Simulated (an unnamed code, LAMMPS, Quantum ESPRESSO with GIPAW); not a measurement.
# Reading the 17O spectrum of a model fluorine-bearing aluminosilicate glass

The model is a fluorine-bearing aluminosilicate glass of 36 atoms, Si4Al4Na7F7O14, relaxed by DFT. Its 17O parameters were calculated by GIPAW (PBE, shifts against liquid water), field gradients by PAW.

Simulated spectrum: 17O fast MAS, 16.4 T (94.7 MHz), central transition to second order, lines broadened by 12 ppm; rigid lattice, with dipolar and J couplings and satellite transitions left out.

δ (ppm), intensity and a bar:
```
    106.4       0.00 
    101.2       0.00 
     96.0       0.00 
     90.8       0.00 
     85.6       0.00 
     80.4       0.01 
     75.2       0.01 
     70.0       0.01 
     64.8       0.02 #
     59.5       0.04 #
     54.3       0.09 ###
     49.1       0.18 #####
     43.9       0.30 #########
     38.7       0.49 ###############
     33.5       0.69 #####################
     28.3       0.85 #########################
     23.1       0.98 #############################
     20.0       1.00 ##############################
     17.9       0.99 ##############################
     12.7       0.92 ###########################
      7.5       0.81 ########################
      2.2       0.67 ####################
     -3.0       0.58 #################
     -8.2       0.54 ################
    -13.4       0.38 ###########
    -18.6       0.17 #####
    -23.8       0.06 ##
    -29.0       0.02 #
    -34.2       0.01 
    -39.4       0.01 
    -44.6       0.01 
    -49.8       0.00 
    -55.1       0.00 
    -60.3       0.00 
    -65.5       0.00 
    -70.7       0.00 
    -75.5       0.00
```

Well-separated maxima, weaker and overlapping ones left out (ppm: height): 20.0: 1.00.

| line | δ_iso (ppm) | \|C_Q\| (MHz) | η_Q |
| --- | --- | --- | --- |
| 1 | 57.5 | 5.56 | 0.45 |
| 2 | 55.1 | 5.19 | 0.31 |
| 3 | 47.1 | 6.51 | 0.21 |
| 4 | 43.8 | 5.79 | 0.40 |
| 5 | 39.4 | 2.86 | 0.31 |
| 6 | 35.4 | 4.12 | 0.50 |
| 7 | 30.5 | 4.70 | 0.06 |
| 8 | 29.3 | 4.63 | 0.16 |
| 9 | 28.9 | 4.20 | 0.59 |
| 10 | 28.7 | 4.64 | 0.19 |
| 11 | 27.6 | 4.81 | 0.34 |
| 12 | 9.0 | 3.07 | 0.82 |
| 13 | -1.5 | 3.07 | 0.58 |
| 14 | -3.8 | 2.85 | 0.74 |

Q: Sort the O atoms by their surroundings.

In the model: bridging Si-O-Si: lines 1, 2, 3, 4; non-bridging Si-O: line 5; bridging Al-O-Si: lines 6, 7, 8, 9, 10, 11; bridging Al-O-Al: lines 12, 13, 14. Some classes lie closer than the error of the calculation, or overlap, so these parameters alone don't settle every line.

| atom | surroundings | further | mean bond (Å) | bridge angle (°) | δ_iso (ppm) |
| --- | --- | --- | --- | --- | --- |
| O25 | bridging Si-O-Si | near 1 Na | 1.682 | 132 | 57.5 |
| O36 | bridging Si-O-Si | near 2 Na | 1.656 | 137 | 55.1 |
| O24 | bridging Si-O-Si | - | 1.651 | 152 | 47.1 |
| O27 | bridging Si-O-Si | near 2 Na | 1.665 | 140 | 43.8 |
| O35 | non-bridging Si-O | near 3 Na | 1.576 | - | 39.4 |
| O30 | bridging Al-O-Si | near 1 Na | 1.701 | 135 | 35.4 |
| O34 | bridging Al-O-Si | near 1 Na | 1.693 | 145 | 30.5 |
| O31 | bridging Al-O-Si | - | 1.673 | 151 | 29.3 |
| O28 | bridging Al-O-Si | near 2 Na | 1.708 | 136 | 28.9 |
| O32 | bridging Al-O-Si | near 1 Na | 1.694 | 145 | 28.7 |
| O26 | bridging Al-O-Si | near 1 Na | 1.686 | 143 | 27.6 |
| O33 | bridging Al-O-Al | near 1 Na | 1.728 | 147 | 9.0 |
| O23 | bridging Al-O-Al | near 1 Na | 1.735 | 135 | -1.5 |
| O29 | bridging Al-O-Al | near 1 Na | 1.737 | 122 | -3.8 |

Non-bridging oxygens have smaller couplings than bridging ones (mean P_Q 2.9 against 4.7 MHz), as their bonds to the modifiers are more ionic. Al-O-Si bridges have a mean P_Q of 4.6 MHz and Si-O-Si bridges 5.9 MHz, the drop that parts them in ¹⁷O MQMAS. The shares of structural units belong to this one small cell, cooled at 50 K/ps, and are not those of a real glass. In tests on four oxide crystals this set-up gave field gradients 4 to 9 % above those of a second PAW code at oxygen, and 6 % below at Al in corundum. The response used a single k-point, (¼, ¼, ¼). In tests on three oxide cells of about 25 atoms that left errors of 1 to 3.5 ppm on Si and Al, under 1 ppm on B, Li and H and 5 to 12 ppm on O (r.m.s., against a shifted 2×2×2 mesh); other nuclei were not tested. Spans missed by up to 10 ppm on Si and Al and by tens of ppm on O, so none are given for anions. The reference line of 17O has a scatter of 5.0 ppm.

Measured cost of this study's runs, whether or not they are used above (PBE, Na7Al4Si4O14F7, 36 atoms), on shared hosts:

| program | run | k-mesh | cutoff | hardware | wall time |
| --- | --- | --- | --- | --- | --- |
| unnamed code | SCF and fields at the nuclei | 2×2×2 | 420 eV | 4 threads of Intel Xeon 6975P-C (Granite Rapids) | 10 s |

Each time is that of one step. Some steps read the files of earlier runs, which need not all be listed here.

[Logs are printed without paths, hosts, clocks, repeated set-up lines and the standing remarks that a program may print on its own settings, such as how far it seeks lower states.]

[Hosts, paths, dates, database ids (printed as entryN), source tags and the programs' standing remarks are cut or masked in the printed files.]

[Where a shifted k mesh is named, it is that of the shielding runs; field gradients and relaxations by the unnamed code can have run on the unshifted mesh.]

[This study's Quantum ESPRESSO runs used a patched development version (8.0dev).]
